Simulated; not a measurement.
# Changed inputs in constrained RPA: OsSe2 (1T sheet)

What does U in OsSe2 (1T sheet) depend on besides the window?

Calculated with an electronic-structure code; constrained RPA on PBEsol, plane waves, PAW.

Most raw output is cut from this account.

## Step 1: The starting structure

The cell holds 3 atoms: 1 Os and 2 Se. Cell: a = 3.609 Å, b = 3.609 Å, c = 29.947 Å, α = 90.0°, β = 90.0°, γ = 120.0°. Vacuum lies along c.

The structure was relaxed with PBEsol. The structure was generated from a model, not taken from a measurement. The runs that relaxed it are not among those shown. The program's search for lower electronic states was switched off, so nothing shows that the state found is the lowest. Spin-orbit coupling is left out unless a step names it. The default PAW set here is soft_2. Its files were made with PBE. The Coulomb interaction is cut off across the vacuum.

## Step 2: Base: Os t2g + anion p, bands v8 to c1, 6×6×1 mesh, medium accuracy

Constrained RPA screens the interaction with every transition except those inside the target bands, which a later many-body model would treat itself.

The input, input.yaml:

```yaml
crystal:
  lattice:
    - [0.0, 2.55171434, 2.55171434]
    - [2.55171434, -2.55171434, 0.0]
    - [17.28985399, 17.28985399, -17.28985399]
  atoms:
    - { symbol: Os, position: [0.0, 0.0, 0.3184544851] }
    - { symbol: Se, position: [0.3333333333, 0.6666666667, 0.3635272035] }
    - { symbol: Se, position: [0.6666666667, 0.3333333333, 0.2733817666] }
  periodic: [true, true, false]
kpoints:
  mp_grid: { grid: [6, 6, 1] }
hamiltonian:
  xc: pbesol
scf:
  occupations: { method: gaussian, width: 0.08 }
  n_extra_bands: 19
  max_iter: 150
  lower_state_search: "off"
output:
  crpa:
    kmesh: [6, 6, 1]
    target_bands: [v8, c1]
    projections:
      - { species: Os, l: d, shell: 5, orbitals: [dxz, dyz, dxy] }
      - { species: Se, l: p, shell: 4 }
  local_orbitals:
    kmesh: [12, 12, 1]
    orbitals:
      - { species: Os, l: d, shell: 5, orbitals: [dxz, dyz, dxy] }
      - { species: Se, l: p, shell: 4 }
    window: { bands: [v8, c1] }
    seedname: lo
```

Run with:

```sh
$ dft run input.yaml --threads 4 --pin off --max-ram 14745MiB --backend cpu --events-out ev --progress --plain --runs-dir out
```

The job ended after 11 min (4 threads of Arm Neoverse V2, shared host; peak memory 2.1 GiB; 41 min of CPU time).

Numbers from this step:

```
U                                                 : 3.744 eV
U prime (inter-orbital)                           : 2.935 eV
J                                                 : 0.3880 eV
bare V                                            : 13.49 eV
bare J                                            : 0.5518 eV
stated bound on U                                 : 0.007400 eV
U over bare V                                     : 0.2775
electrons in the window                           : 16
head of the constrained inverse dielectric matrix : 0.6115
least eigenvalue of the projection's overlap      : 0.3297
target functions                                  : 9
bands in the sums                                 : 50
r.m.s. miss of the model bands                    : 8.93e-4 eV
width of the target bands                         : 7.120 eV
weight of the projected orbitals in the window    : 0.9440
```

On the Os t2g shell, screening brings the on-site interaction from 13.5 eV down to U = 3.74 eV.

## Step 3: Changed: 3×3×1 mesh

input.yaml, as its differences from that of step 2:

```diff
@@ -21,3 +21,3 @@
   crpa:
-    kmesh: [6, 6, 1]
+    kmesh: [3, 3, 1]
     target_bands: [v8, c1]
@@ -26,8 +26 @@
       - { species: Se, l: p, shell: 4 }
-  local_orbitals:
-    kmesh: [12, 12, 1]
-    orbitals:
-      - { species: Os, l: d, shell: 5, orbitals: [dxz, dyz, dxy] }
-      - { species: Se, l: p, shell: 4 }
-    window: { bands: [v8, c1] }
-    seedname: lo
```

Wall time 85 s (4 threads); peak memory 2 GiB; 5.4 min of CPU time.

Numbers from this step:

| Quantity | Value |
| --- | --- |
| U | 3.883 eV |
| U prime (inter-orbital) | 3.062 eV |
| J | 0.3943 eV |
| bare V | 13.62 eV |
| bare J | 0.5556 eV |
| stated bound on U | 0.007743 eV |
| U over bare V | 0.2851 |
| electrons in the window | 16.00 |
| head of the constrained inverse dielectric matrix | 0.5988 |
| least eigenvalue of the projection's overlap | 0.3297 |
| target functions | 9 |
| bands in the sums | 50 |
| width of the target bands | 7.120 eV |
| weight of the projected orbitals in the window | 0.9440 |

On the Os t2g shell, screening brings the on-site interaction from 13.6 eV down to U = 3.88 eV.

## Step 4: Changed: sums over states

input.yaml, as its differences from that of step 3:

```diff
@@ -21,3 +21,3 @@
   crpa:
-    kmesh: [3, 3, 1]
+    kmesh: [6, 6, 1]
     target_bands: [v8, c1]
@@ -26 +26,4 @@
       - { species: Se, l: p, shell: 4 }
+    accuracy: sum_over_states
+    n_empty_bands: 24
+    ecut_chi: 136
```

Elapsed: 44 s, on 4 threads; peak memory 1 GiB; 2.8 min of CPU time.

This variant gives U = 3.98 eV against 3.74 eV. It is a finite sum over empty states with no bound on its error and stays out of the table below.

## Step 5: Changed: smooth pair densities

input.yaml, as its differences from that of step 4:

```diff
@@ -26,4 +26,2 @@
       - { species: Se, l: p, shell: 4 }
-    accuracy: sum_over_states
-    n_empty_bands: 24
-    ecut_chi: 136
+    pair_densities: pseudo
```

Wall time 9.2 min (4 threads); peak memory 2 GiB; 36 min of CPU time.

This step gave:

```
U                                                 : 3.765 eV
U prime (inter-orbital)                           : 2.931 eV
J                                                 : 0.3996 eV
bare V                                            : 13.49 eV
bare J                                            : 0.5518 eV
stated bound on U                                 : 0.002966 eV
U over bare V                                     : 0.2791
electrons in the window                           : 16
head of the constrained inverse dielectric matrix : 0.6117
least eigenvalue of the projection's overlap      : 0.3297
target functions                                  : 9
bands in the sums                                 : 50
width of the target bands                         : 7.120 eV
weight of the projected orbitals in the window    : 0.9440
```

On the Os t2g shell, screening brings the on-site interaction from 13.5 eV down to U = 3.76 eV.

## Step 6: Changed: a keyword of another program

input.yaml, as its differences from that of step 5:

```diff
@@ -26,2 +26,2 @@
       - { species: Se, l: p, shell: 4 }
-    pair_densities: pseudo
+    NCRPA_BANDS: 1
```

Elapsed: 0.02 s, on 4 threads; peak memory 0.023 GiB.

The input was rejected at the start.

The program's message: “Error: YAML parse error: error: line 27 column 5: unknown field `NCRPA_BANDS`, expected one of accuracy, bounded_pairs, pair_densities, n_empty_bands, n_guard_bands, ecut_chi, kmesh, target_bands, pro …”

The fault put into this input: a keyword of another program.

## Step 7: Changed: strain +1.5%

The cell differs from the one that the last finished run ended in (a 3.609 → 3.663 Å, b 3.609 → 3.663 Å).

input.yaml, as its differences from that of step 6:

```diff
@@ -2,4 +2,4 @@
   lattice:
-    - [0.0, 2.55171434, 2.55171434]
-    - [2.55171434, -2.55171434, 0.0]
+    - [0.0, 2.5899900551, 2.5899900551]
+    - [2.5899900551, -2.5899900551, 0.0]
     - [17.28985399, 17.28985399, -17.28985399]
@@ -26,2 +26,8 @@
       - { species: Se, l: p, shell: 4 }
-    NCRPA_BANDS: 1
+  local_orbitals:
+    kmesh: [12, 12, 1]
+    orbitals:
+      - { species: Os, l: d, shell: 5, orbitals: [dxz, dyz, dxy] }
+      - { species: Se, l: p, shell: 4 }
+    window: { bands: [v8, c1] }
+    seedname: lo
```

Wall time 9.8 min (4 threads); peak memory 2.1 GiB.

Numbers from this step:

- U: 3.709 eV
- U prime (inter-orbital): 2.900 eV
- J: 0.3880 eV
- bare V: 13.49 eV
- bare J: 0.5520 eV
- stated bound on U: 0.007185 eV
- U over bare V: 0.2749
- electrons in the window: 16.00
- head of the constrained inverse dielectric matrix: 0.6101
- least eigenvalue of the projection's overlap: 0.3349
- target functions: 9
- bands in the sums: 50
- r.m.s. miss of the model bands: 7.55e-4 eV
- width of the target bands: 6.872 eV
- weight of the projected orbitals in the window: 0.9444

On the Os t2g shell, screening brings the on-site interaction from 13.5 eV down to U = 3.71 eV.

## Step 8: Side by side

Times are wall times on 4 threads of Arm Neoverse V2, shared host, good to a factor of about two.

| run | bare V (eV) | U (eV) | J (eV) | bound on U (eV) | width (eV) | time |
| --- | --- | --- | --- | --- | --- | --- |
| target window | 13.49 | 3.744 | 0.388 | 0.0074 | 7.12 | 11 min |
| 3×3×1 mesh | 13.62 | 3.883 | 0.394 | 0.0077 | 7.12 | 85 s |
| smooth pair densities | 13.49 | 3.765 | 0.400 | 0.0030 | 7.12 | 9.2 min |
| strain +1.5% | 13.49 | 3.709 | 0.388 | 0.0072 | 6.87 | 9.8 min |

## Step 9: Summary of results

```
target window         : U 3.74 eV, J 0.39 eV
3×3×1 mesh            : U 3.88 eV, J 0.39 eV
smooth pair densities : U 3.76 eV, J 0.40 eV
strain +1.5%          : U 3.71 eV, J 0.39 eV
```

What this shows: 3×3×1 mesh moves U by +0.14 eV at 0.13 times the time. Smooth pair densities moves U by +0.02 eV. Strain +1.5% moves U by −0.03 eV. The printed bound covers the solver alone, not the mesh, and no denser mesh than the base was run. The parent state is non-magnetic and the interaction static (zero frequency); U depends on the window and the orbitals, so it belongs to this model alone. Spin-orbit coupling, which is strong for atoms this heavy, is left out. A window that holds the anion p bands defines a model with explicit ligands; its U belongs to that model and is not the U of DFT+U.

[Paths, hosts, dates, memory and timing lines, banners, echoed tables and standing remarks are left out of the program output.]

[Logs are printed without paths, hosts, clocks, repeated set-up lines and the standing remarks that a program may print on its own settings, such as how far it seeks lower states.]

[Runs of the session that timed out or met a known fault of the program may be left out.]

[Hosts, paths, dates, database ids (printed as entryN), source tags and the programs' standing remarks are cut or masked in the printed files.]
